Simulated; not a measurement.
# Slab bands of Ag(111)-(√3×√3)R30°-Bi surface alloy

Wanted: the bands of Ag(111)-(√3×√3)R30°-Bi surface alloy, and its levels against the vacuum.

Calculated with an electronic-structure code; plane-wave DFT, PBE, built-in PAW, in the first sound run; inputs show where later runs differ.

### 1. The starting structure

The cell holds 15 atoms: 14 Ag and 1 Bi. Cell: a = 5.009 Å, b = 5.009 Å, c = 28.045 Å, α = 90.0°, β = 90.0°, γ = 60.0°. Vacuum lies along c.

As a file:

```cif
data_structure
_symmetry_space_group_name_H-M 'P 1'
_symmetry_Int_Tables_number 1
_cell_length_a 5.0092
_cell_length_b 5.0092
_cell_length_c 28.0455
_cell_angle_alpha 90.000
_cell_angle_beta 90.000
_cell_angle_gamma 60.000
_cell_volume 609.44
loop_
_atom_site_label
_atom_site_type_symbol
_atom_site_fract_x
_atom_site_fract_y
_atom_site_fract_z
_atom_site_occupancy
Ag1 Ag 0.00000 0.33333 0.32091 1
Ag2 Ag 0.33333 0.66667 0.32091 1
Ag3 Ag 0.66667 0.00000 0.32091 1
Ag4 Ag 0.00000 0.00000 0.40511 1
Ag5 Ag 0.33333 0.33333 0.40511 1
Ag6 Ag 0.66667 0.66667 0.40511 1
Ag7 Ag 0.00000 0.66667 0.48930 1
Ag8 Ag 0.33333 0.00000 0.48930 1
Ag9 Ag 0.66667 0.33333 0.48930 1
Ag10 Ag 0.00000 0.33333 0.57350 1
Ag11 Ag 0.33333 0.66667 0.57350 1
Ag12 Ag 0.66667 0.00000 0.57350 1
Ag13 Ag 0.00000 0.00000 0.65770 1
Ag14 Ag 0.33333 0.33333 0.65770 1
Bi15 Bi 0.66667 0.66667 0.67909 1
```

### 2. Relaxation

The structure is relaxed first, because levels and dipoles at a surface follow the positions of the outer atoms.

input.yaml reads:

```yaml
crystal:
  lattice:
    - [5.009206524, 0.0, 0.0]
    - [2.504603262, 4.3381001026, 0.0]
    - [0.0, 0.0, 28.0454504039]
  atoms:
    - { symbol: Ag, position: [0.0, 0.33333333, 0.3209076649] }
    - { symbol: Ag, position: [0.33333333, 0.66666667, 0.3209076649] }
    - { symbol: Ag, position: [0.66666667, 0.0, 0.3209076649] }
    - { symbol: Ag, position: [0.0, 0.0, 0.4051053714] }
    - { symbol: Ag, position: [0.33333333, 0.33333333, 0.4051053714] }
    - { symbol: Ag, position: [0.66666667, 0.66666667, 0.4051053714] }
    - { symbol: Ag, position: [0.0, 0.66666667, 0.4893030778] }
    - { symbol: Ag, position: [0.33333333, 0.0, 0.4893030778] }
    - { symbol: Ag, position: [0.66666667, 0.33333333, 0.4893030778] }
    - { symbol: Ag, position: [0.0, 0.33333333, 0.5735007843] }
    - { symbol: Ag, position: [0.33333333, 0.66666667, 0.5735007843] }
    - { symbol: Ag, position: [0.66666667, 0.0, 0.5735007843] }
    - { symbol: Ag, position: [0.0, 0.0, 0.6576984908] }
    - { symbol: Ag, position: [0.33333333, 0.33333333, 0.6576984908] }
    - { symbol: Bi, position: [0.66666667, 0.66666667, 0.6790923351] }
kpoints:
  mp_grid: { grid: [12, 12, 1] }
hamiltonian:
  xc: pbe
scf:
  occupations: { method: fermi_dirac, width: 0.1 }
  convergence: { dr2_threshold: 1.0e-08 }
efield:
  axis: 3
  dipole_correction: true
  ramp_position: 0.97
  ramp_width: 0.06
relax:
  f_tol: 0.01
  max_steps: 60
  constraints: [{ sites: [0, 1, 2, 3, 4, 5] }]
output:
  write_potential: true
  write_density: true
  volumetric_format: npy
```

Launch:

```sh
$ dft run input.yaml --threads 8 --pin off --max-ram 12288MiB --backend cpu --events-out ev --progress --plain --runs-dir out
```

Numbers of over 12 decimals in the logs are rounded to 6 here.

What it wrote:

```text
Engine: dft, aarch64-unknown-linux-gnu
Pseudopotentials: kind: paw
Pseudopotential: Ag, paw, valence charge 19, recommended cutoff 420 eV (normal), Ag.paw
Pseudopotential: Bi, paw, valence charge 15, recommended cutoff 420 eV (normal), Bi.paw
Functional definition: PBE
  parameter kappa = 0.804
  parameter beta = 0.066725
  exchange = pbe_x(kappa = kappa, mu = beta*pi^2/3)
  correlation = pbe_c(beta = beta)
Crystal: 15 atoms, lattice volume = 609.440 Å³
Basis set: ecut = 420 eV, 12003 PW (Γ), exchange–correlation on 72×72×384 points (8 copies of the dense FFT grid, shifted against one another)
Bands: 169, of which v1, the nominal top of the filled ones, is band 141 counted from 1 (140 counted from 0)
Symmetry: 6 space group operations
Space group: P31m (ITA 157), of the structure as read, at distance tolerance 8.5e-5 Å
k-points: 19 of 144 (time reversal used)
Non-local potential: Ag, projectors of the file, l = 0: 3, l = 1: 2, l = 2: 2, l = 3: 1
Non-local potential: Bi, projectors of the file, l = 0: 2, l = 1: 2, l = 2: 2, l = 3: 2
PAW form: soft (Blöchl's): semilocal exchange-correlation on the pseudo side does not see the compensation charge
PAW one-centre angular grid: Ag, 590 points (default); XC on 64 Gauss nodes
PAW one-centre angular grid: Bi, 590 points (default); XC on 64 Gauss nodes
Initial density: superposition of atomic densities (neutral atoms: chi_scale 0, normalization atom), corrected by the library's trained network
Initial wavefunctions: pseudopotential atomic-orbital guess
Functional: x = pbe(κ = 0.804, μ = 0.219515), c = pbe(β = 0.066725)
SCF iter   1: F=—  HF=-118662.620395 eV  |F-HF|=—  |Δ(HF+E_count)|=         —  Δρ=1.71e-3  dr2=5.54e-1  ethr=1.77e-3  p=0.054 e·Å  D=1.59e-2 V/Å  ΔV_dip=-0.45 eV  dr2_dipole=3.34e-1  V_vac-E_F(+/−)=3.98/4.43 eV  ⟨swp⟩=6.7  Hψ=12789  notcnv=0  defer=194
efield: sawtooth ramp at fractional position 0.9700 (set: `efield.ramp_position`, or a place that a band, a saddle search or an elastic batch's reference lends), width 0.0600; the density the first Hamiltonian is built on has a dipole p = 0.054 e·Å; the dipole correction subtracts the counter field D = 1.59e-2 V/Å, which shifts the + side's vacuum level by -0.45 eV against the − side's; the planar-averaged density in the ramp window peaks in size at 1.1e-5 e/Å³
preconditioner: auto → LDOS  [metal: Δε(μ)=0.038 eV  Ē_g=10.317 eV  σ=0.100 eV  W_gap=0.09  n_scr=122 (ndim 8)  ℏωp=19.6 eV  f_vac=0.533  D(μ)=4.35/eV (n_scr^D=10)  β→1.0]
SCF iter   2: F=—  HF=-118662.618754 eV  |F-HF|=—  |Δ(HF+E_count)|=   1.64e-3  Δρ=1.08e-3  dr2=2.11e-2  ethr=1.97e-4  p=0.036 e·Å  D=1.06e-2 V/Å  ΔV_dip=-0.30 eV  dr2_dipole=4.39e-3  V_vac-E_F(+/−)=4.12/4.42 eV  ⟨swp⟩=1.9  Hψ=3864  notcnv=0  defer=270
SCF iter   3: F=—  HF=-118662.618142 eV  |F-HF|=—  |Δ(HF+E_count)|=   6.12e-4  Δρ=4.90e-4  dr2=3.09e-3  ethr=7.49e-6  p=0.042 e·Å  D=1.25e-2 V/Å  ΔV_dip=-0.35 eV  dr2_dipole=5.06e-4  V_vac-E_F(+/−)=4.08/4.43 eV  ⟨swp⟩=2.2  Hψ=5542  notcnv=0  defer=270
SCF iter   4: F=—  HF=-118662.617585 eV  |F-HF|=—  |Δ(HF+E_count)|=   5.57e-4  Δρ=1.43e-4  dr2=2.04e-4  ethr=1.10e-6  p=0.040 e·Å  D=1.20e-2 V/Å  ΔV_dip=-0.34 eV  dr2_dipole=2.39e-5  V_vac-E_F(+/−)=4.09/4.43 eV  ⟨swp⟩=2.2  Hψ=4577  notcnv=0  defer=270
SCF iter   5: F=—  HF=-118662.617493 eV  |F-HF|=—  |Δ(HF+E_count)|=   9.19e-5  Δρ=3.36e-5  dr2=8.55e-6  ethr=7.26e-8  p=0.040 e·Å  D=1.19e-2 V/Å  ΔV_dip=-0.33 eV  dr2_dipole=8.03e-7  V_vac-E_F(+/−)=4.09/4.42 eV  ⟨swp⟩=3.0  Hψ=5573  notcnv=0  defer=270
SCF iter   6: F=—  HF=-118662.617753 eV  |F-HF|=—  |Δ(HF+E_count)|=   2.60e-4  Δρ=1.36e-5  dr2=1.97e-6  ethr=3.04e-9  p=0.040 e·Å  D=1.19e-2 V/Å  ΔV_dip=-0.33 eV  dr2_dipole=1.63e-7  V_vac-E_F(+/−)=4.09/4.42 eV  ⟨swp⟩=2.2  Hψ=5219  notcnv=0  defer=264
SCF iter   7: F=—  HF=-118662.617754 eV  |F-HF|=—  |Δ(HF+E_count)|=   4.88e-7  Δρ=4.65e-6  dr2=2.61e-7  ethr=7.01e-10  p=0.040 e·Å  D=1.18e-2 V/Å  ΔV_dip=-0.33 eV  dr2_dipole=8.90e-11  V_vac-E_F(+/−)=4.09/4.42 eV  ⟨swp⟩=2.0  Hψ=4542  notcnv=0  defer=264
SCF iter   8: F=—  HF=-118662.617754 eV  |F-HF|=—  |Δ(HF+E_count)|=   9.73e-8  Δρ=2.60e-6  dr2=5.31e-8  ethr=9.30e-11  p=0.040 e·Å  D=1.18e-2 V/Å  ΔV_dip=-0.33 eV  dr2_dipole=2.17e-9  V_vac-E_F(+/−)=4.09/4.42 eV  ⟨swp⟩=2.1  Hψ=4833  notcnv=0  defer=264
SCF iter   9: F=-118662.617754 eV  HF=-118662.617754 eV  |F-HF|=9.24e-9  |Δ(HF+E_count)|=   1.08e-8  Δρ=6.17e-7  dr2=3.09e-9  ethr=3.56e-12  p=0.040 e·Å  D=1.18e-2 V/Å  ΔV_dip=-0.33 eV  dr2_dipole=4.83e-10  V_vac-E_F(+/−)=4.09/4.42 eV  ⟨swp⟩=8.0  Hψ=23529  notcnv=0
SCF 1 converged in 9 iterations: F = -118662.617754 eV  dr2 = 3.09e-9
  greatest PAW one-centre occupation: 1.000 electrons in one spin orbital (limit 2), on the Ag atom at site 8 (counted from 0), in its partial waves of l = 0
relax step   1: F+E_penalty+E_count = -118662.61775372 eV  Δ(F+E_penalty+E_count) = +0.000e0 eV  max|allowed force component| = 2.254e-1 eV/Å  Δτ_max = 0.0000 Å  (9 SCF iters, accepted)
Initial density: handed on by an earlier stage of this run
Initial wavefunctions: those handed on with the density
iter 1 solved again at ethr=2.30e-5 eV; its pass at ethr=3.10e-3 eV (dr2=6.47e-2 eV) is discarded
SCF iter   1: F=—  HF=-118662.675461 eV  |F-HF|=—  |Δ(HF+E_count)|=         —  Δρ=3.05e-3  dr2=5.97e-2  ethr=2.30e-5  p=0.040 e·Å  D=1.18e-2 V/Å  ΔV_dip=-0.33 eV  dr2_dipole=8.58e-3  V_vac-E_F(+/−)=4.11/4.45 eV  ⟨swp⟩=2.0  Hψ=13032  notcnv=0  defer=274
efield: sawtooth ramp at fractional position 0.9700 (set: `efield.ramp_position`, or a place that a band, a saddle search or an elastic batch's reference lends), width 0.0600; the density the first Hamiltonian is built on has a dipole p = 0.040 e·Å; the dipole correction subtracts the counter field D = 1.18e-2 V/Å, which shifts the + side's vacuum level by -0.33 eV against the − side's; the planar-averaged density in the ramp window peaks in size at 7.0e-7 e/Å³
preconditioner: auto → LDOS  [metal: Δε(μ)=0.007 eV  Ē_g=10.291 eV  σ=0.100 eV  W_gap=0.02  n_scr=122 (ndim 8)  ℏωp=19.6 eV  f_vac=0.527  D(μ)=4.69/eV (n_scr^D=10)  β→1.0]
SCF iter   2: F=—  HF=-118662.671840 eV  |F-HF|=—  |Δ(HF+E_count)|=   3.62e-3  Δρ=2.07e-3  dr2=5.35e-2  ethr=2.13e-5  p=0.040 e·Å  D=1.19e-2 V/Å  ΔV_dip=-0.33 eV  dr2_dipole=1.14e-2  V_vac-E_F(+/−)=4.11/4.44 eV  ⟨swp⟩=2.0  Hψ=5469  notcnv=0  defer=274
[...]
SCF iter   6: F=—  HF=-118662.666652 eV  |F-HF|=—  |Δ(HF+E_count)|=   2.17e-4  Δρ=4.12e-6  dr2=1.21e-7  ethr=3.38e-10  p=0.040 e·Å  D=1.18e-2 V/Å  ΔV_dip=-0.33 eV  dr2_dipole=2.65e-10  V_vac-E_F(+/−)=4.11/4.44 eV  ⟨swp⟩=2.9  Hψ=6433  notcnv=0  defer=282
SCF iter   7: F=—  HF=-118662.666652 eV  |F-HF|=—  |Δ(HF+E_count)|=   1.66e-7  Δρ=1.42e-6  dr2=1.95e-8  ethr=4.30e-11  p=0.040 e·Å  D=1.18e-2 V/Å  ΔV_dip=-0.33 eV  dr2_dipole=5.19e-10  V_vac-E_F(+/−)=4.11/4.44 eV  ⟨swp⟩=2.1  Hψ=4931  notcnv=0  defer=282
SCF iter   8: F=-118662.666652 eV  HF=-118662.666652 eV  |F-HF|=5.38e-10  |Δ(HF+E_count)|=   5.03e-8  Δρ=5.02e-7  dr2=2.57e-9  ethr=3.56e-12  p=0.040 e·Å  D=1.18e-2 V/Å  ΔV_dip=-0.33 eV  dr2_dipole=7.95e-10  V_vac-E_F(+/−)=4.11/4.44 eV  ⟨swp⟩=10.0  Hψ=22111  notcnv=0
SCF 3 converged in 8 iterations: F = -118662.666652 eV  dr2 = 2.57e-9
relax step   3: F+E_penalty+E_count = -118662.66665238 eV  Δ(F+E_penalty+E_count) = -4.904e-3 eV  max|allowed force component| = 1.314e-2 eV/Å  Δτ_max = 0.0642 Å  (8 SCF iters, accepted)
SCF iter   1: F=—  HF=-118662.666595 eV  |F-HF|=—  |Δ(HF+E_count)|=         —  Δρ=9.16e-5  dr2=2.04e-4  ethr=3.11e-7  p=0.040 e·Å  D=1.18e-2 V/Å  ΔV_dip=-0.33 eV  dr2_dipole=9.82e-5  V_vac-E_F(+/−)=4.11/4.44 eV  ⟨swp⟩=3.5  Hψ=7141  notcnv=0  defer=284
efield: sawtooth ramp at fractional position 0.9700 (set: `efield.ramp_position`, or a place that a band, a saddle search or an elastic batch's reference lends), width 0.0600; the density the first Hamiltonian is built on has a dipole p = 0.040 e·Å; the dipole correction subtracts the counter field D = 1.18e-2 V/Å, which shifts the + side's vacuum level by -0.33 eV against the − side's; the planar-averaged density in the ramp window peaks in size at 1.1e-6 e/Å³
preconditioner: auto → LDOS  [metal: Δε(μ)=0.036 eV  Ē_g=10.284 eV  σ=0.100 eV  W_gap=0.09  n_scr=122 (ndim 8)  ℏωp=19.6 eV  f_vac=0.525  D(μ)=4.68/eV (n_scr^D=10)  β→1.0]
SCF iter   2: F=—  HF=-118662.666574 eV  |F-HF|=—  |Δ(HF+E_count)|=   2.11e-5  Δρ=3.94e-5  dr2=1.78e-5  ethr=7.25e-8  p=0.040 e·Å  D=1.18e-2 V/Å  ΔV_dip=-0.33 eV  dr2_dipole=9.50e-7  V_vac-E_F(+/−)=4.11/4.44 eV  ⟨swp⟩=2.1  Hψ=5217  notcnv=0  defer=284
SCF iter   3: F=—  HF=-118662.666761 eV  |F-HF|=—  |Δ(HF+E_count)|=   1.87e-4  Δρ=3.80e-5  dr2=1.57e-5  ethr=6.34e-9  p=0.040 e·Å  D=1.18e-2 V/Å  ΔV_dip=-0.33 eV  dr2_dipole=1.30e-6  V_vac-E_F(+/−)=4.11/4.44 eV  ⟨swp⟩=3.0  Hψ=5801  notcnv=0  defer=284
SCF iter   4: F=—  HF=-118662.666758 eV  |F-HF|=—  |Δ(HF+E_count)|=   3.05e-6  Δρ=5.48e-6  dr2=2.13e-7  ethr=5.59e-9  p=0.040 e·Å  D=1.18e-2 V/Å  ΔV_dip=-0.33 eV  dr2_dipole=1.74e-8  V_vac-E_F(+/−)=4.11/4.44 eV  ⟨swp⟩=2.0  Hψ=4542  notcnv=0  defer=284
SCF iter   5: F=—  HF=-118662.666758 eV  |F-HF|=—  |Δ(HF+E_count)|=   1.66e-8  Δρ=2.24e-6  dr2=2.58e-8  ethr=7.57e-11  p=0.040 e·Å  D=1.18e-2 V/Å  ΔV_dip=-0.33 eV  dr2_dipole=4.13e-10  V_vac-E_F(+/−)=4.11/4.44 eV  ⟨swp⟩=2.7  Hψ=6352  notcnv=0  defer=284
SCF iter   6: F=-118662.666758 eV  HF=-118662.666758 eV  |F-HF|=8.76e-9  |Δ(HF+E_count)|=   2.59e-8  Δρ=4.58e-7  dr2=1.66e-9  ethr=3.56e-12  p=0.040 e·Å  D=1.18e-2 V/Å  ΔV_dip=-0.33 eV  dr2_dipole=2.52e-13  V_vac-E_F(+/−)=4.11/4.44 eV  ⟨swp⟩=9.9  Hψ=22050  notcnv=0
SCF 4 converged in 6 iterations: F = -118662.666758 eV  dr2 = 1.66e-9
relax step   4: F+E_penalty+E_count = -118662.66675798 eV  Δ(F+E_penalty+E_count) = -1.056e-4 eV  max|allowed force component| = 1.549e-3 eV/Å  Δτ_max = 0.0098 Å  (6 SCF iters, accepted)
NSCF: frozen V_eff on 19 k-points
the band table was solved once a step of the walk had ended and its energy, with any forces and stress, was formed, with the checks that follow a solve (15436 applications of the Hamiltonian). They found nothing against the state; the energy, forces and stress were not computed again (output.eigenvalues in the input reference)
SCF converged after 6 iterations
Free energy (F): -118662.666758 eV
Harris-Foulkes:  -118662.666758 eV  (|F-HF|=8.76e-9)
Internal energy: -118662.516118 eV  (E = F + TS)
E sigma→0 (E₀):  -118662.591438 eV
Entropy (-TS):   -0.150640 eV (-10.043 meV/atom)
Fermi energy:    5.043968 eV
Dipole field:    D = 0.011799 V/Å  (p = 0.039737 e·Å, saw-weighted, corrected)
Work function:   Φ+ = 4.1116 eV   Φ− = 4.4425 eV
Levels:          The Fermi level and band energies are counted from a zero that moves with the ramp; work functions are not
--- Per-component energies (eV) ---
  E_band       = -6723.135331
  E_kinetic    = 7683.584987
  E_local      = -541289.407449  (includes V_loc(G=0)·N_el)
  E_nonlocal   = 1681.183059
  E_hartree    = 267340.079615
  E_xc         = -2736.225158
  E_vxc        = -3428.307027  (∫ρ·V_xc dr)
  E_paw        = -65293.721716  (= ΣΔE_a)
  E_vpaw       = -6051.257072  (= ΣTr[D̂ρ^β])
  E_aug_tail   = 0.004128  (compensation charges beyond the density's cutoff)
  E_efield     = 0.000234  (sawtooth field / dipole correction)
  E_vefield    = 0.910760  (∫n·V_field dr)
  E_ewald      = 213951.986182
  E_smearing   = -0.150640  (= −TS)
  E_closure    = 0.000000  (closes the sum)
  Σ components = -118662.666758   (vs F -118662.666758, Δ=0.00e0)
--- Forces (eV/Å), atoms counted from 1 ---
  atom   1  Ag     0.01113900    -0.01929331    -0.15007472
  atom   2  Ag    -0.02227800     0.00000000    -0.15007472
  atom   3  Ag     0.01113900     0.01929331    -0.15007472
  atom   4  Ag     0.00000000    -0.00000000     0.13556782
  atom   5  Ag     0.00000000    -0.00000000     0.13556782
  atom   6  Ag     0.00000000    -0.00000000     0.17800036
  atom   7  Ag    -0.00114799     0.00000000     0.00040001
  atom   8  Ag     0.00057400    -0.00099419     0.00040001
  atom   9  Ag     0.00057400     0.00099419     0.00040001
  atom  10  Ag     0.00024793    -0.00042942     0.00008320
  atom  11  Ag    -0.00049585     0.00000000     0.00008320
  atom  12  Ag     0.00024793     0.00042942     0.00008320
  atom  13  Ag    -0.00000000    -0.00000000     0.00059549
  atom  14  Ag    -0.00000000     0.00000000     0.00059549
  atom  15  Bi     0.00000000     0.00000000    -0.00154932
  max |Σ_I F_I| component: 3.13e-6 eV/Å
--- Band table (eV; the first three rows and the last of 19) ---
  k-point 0: bands = [... 137 lower, 4.9792, 5.9286, 5.9286, 6.9385, 7.8661, 7.8661, 8.3624, 8.4282, ... 24 higher]
  k-point 1: bands = [... 137 lower, 4.8387, 5.6678, 5.9320, 6.9450, 7.1498, 7.5481, 7.7407, 7.8704, ... 24 higher]
  k-point 2: bands = [... 137 lower, 5.1227, 5.1368, 5.8394, 5.9441, 6.5149, 7.0162, 7.0989, 7.3232, ... 24 higher]
  k-point 18: bands = [... 137 lower, 2.7106, 3.1305, 3.1305, 4.0109, 4.7075, 4.7075, 5.3575, 6.6568, ... 24 higher]
--- Relaxed structure (4 steps of the walk, 4 accepted, 0 SCFs on fresh bases) ---
  F+E_penalty+E_count = -118662.66675798 eV   max|allowed force component| = 1.549e-3 eV/Å
  atoms:
    - { symbol: Ag, position: [1.6666666935449825e-9, 0.333333, 0.320908] }
    - { symbol: Ag, position: [0.333333, 0.666667, 0.320908] }
    - { symbol: Ag, position: [0.666667, 1.6666666738076838e-9, 0.320908] }
    - { symbol: Ag, position: [0.0, 0.0, 0.4051053714] }
    - { symbol: Ag, position: [0.333333, 0.333333, 0.4051053714] }
    - { symbol: Ag, position: [0.666667, 0.666667, 0.4051053714] }
    - { symbol: Ag, position: [0.000556746, 0.666667, 0.491132] }
    - { symbol: Ag, position: [0.332777, 0.000556746, 0.491132] }
    - { symbol: Ag, position: [0.666667, 0.332777, 0.491132] }
    - { symbol: Ag, position: [-0.00433086, 0.337664, 0.576876] }
    - { symbol: Ag, position: [0.337664, 0.666667, 0.576876] }
    - { symbol: Ag, position: [0.666667, -0.00433086, 0.576876] }
    - { symbol: Ag, position: [5.299703410747016e-19, -1.0599406821493933e-18, 0.662129] }
    - { symbol: Ag, position: [0.333333, 0.333333, 0.662129] }
    - { symbol: Bi, position: [0.666667, 0.666667, 0.688593] }
```

The job ended after 95 s (8 threads of Arm Neoverse V2, shared host; peak memory 4.4 GiB; 12 min of CPU time).

The steps of the relaxation:

| step | energy less that of the first step (eV) | largest force component (eV/Å) |
| --- | --- | --- |
| 1 | 0.0000 | 0.2254 |
| 2 | -0.0440 | 0.0971 |
| 3 | -0.0489 | 0.0131 |
| 4 | -0.0490 | 0.0015 |

The run keeps the 6 symmetry operations that it works with, so distortions that break them were not tested.

The atoms that moved most (Å):

| atom | dx | dy | dz | length |
| --- | --- | --- | --- | --- |
| Bi15 | 0.000 | 0.000 | 0.266 | 0.266 |
| Ag14 | 0.000 | 0.000 | 0.124 | 0.124 |
| Ag13 | 0.000 | 0.000 | 0.124 | 0.124 |
| Ag12 | -0.011 | -0.019 | 0.095 | 0.097 |
| Ag11 | 0.022 | 0.000 | 0.095 | 0.097 |
| Ag10 | -0.011 | 0.019 | 0.095 | 0.097 |
| Ag9 | -0.001 | -0.002 | 0.051 | 0.051 |
| Ag8 | -0.001 | 0.002 | 0.051 | 0.051 |

Final coordinates:

```cif
data_structure
_symmetry_space_group_name_H-M 'P 1'
_symmetry_Int_Tables_number 1
_cell_length_a 5.0092
_cell_length_b 5.0092
_cell_length_c 28.0455
_cell_angle_alpha 90.000
_cell_angle_beta 90.000
_cell_angle_gamma 60.000
_cell_volume 609.44
loop_
_atom_site_label
_atom_site_type_symbol
_atom_site_fract_x
_atom_site_fract_y
_atom_site_fract_z
_atom_site_occupancy
Ag1 Ag 0.00000 0.33333 0.32091 1
Ag2 Ag 0.33333 0.66667 0.32091 1
Ag3 Ag 0.66667 0.00000 0.32091 1
Ag4 Ag 0.00000 0.00000 0.40511 1
Ag5 Ag 0.33333 0.33333 0.40511 1
Ag6 Ag 0.66667 0.66667 0.40511 1
Ag7 Ag 0.00056 0.66667 0.49113 1
Ag8 Ag 0.33278 0.00056 0.49113 1
Ag9 Ag 0.66667 0.33278 0.49113 1
Ag10 Ag 0.99567 0.33766 0.57688 1
Ag11 Ag 0.33766 0.66667 0.57688 1
Ag12 Ag 0.66667 0.99567 0.57688 1
Ag13 Ag 0.00000 0.00000 0.66213 1
Ag14 Ag 0.33333 0.33333 0.66213 1
Bi15 Bi 0.66667 0.66667 0.68859 1
```

Numbers from this step:

- energy at zero smearing: -118662.5914 eV
- work function, upper face: 4.112 eV
- work function, lower face: 4.443 eV
- dipole along the normal: 0.03974 e·Å
- step between the vacuum levels: -0.3309 eV

The relaxation took 4 steps and lowered the energy by 0.049 eV; the largest force on the free atoms ends at 0.0015 eV/Å.

The work function of the upper face is 4.11 eV.

[end of part 1 of 3]

[Logs are printed without paths, hosts, clocks, repeated set-up lines and the standing remarks that a program may print on its own settings, such as how far it seeks lower states.]

[Hosts, paths, dates, database ids (printed as entryN), source tags and the programs' standing remarks are cut or masked in the printed files.]

[Maps of the electrostatic potential energy from the program leave out the sawtooth potential of an applied field or a dipole correction, so their vacuum need not be flat; planar profiles and work functions include it.]
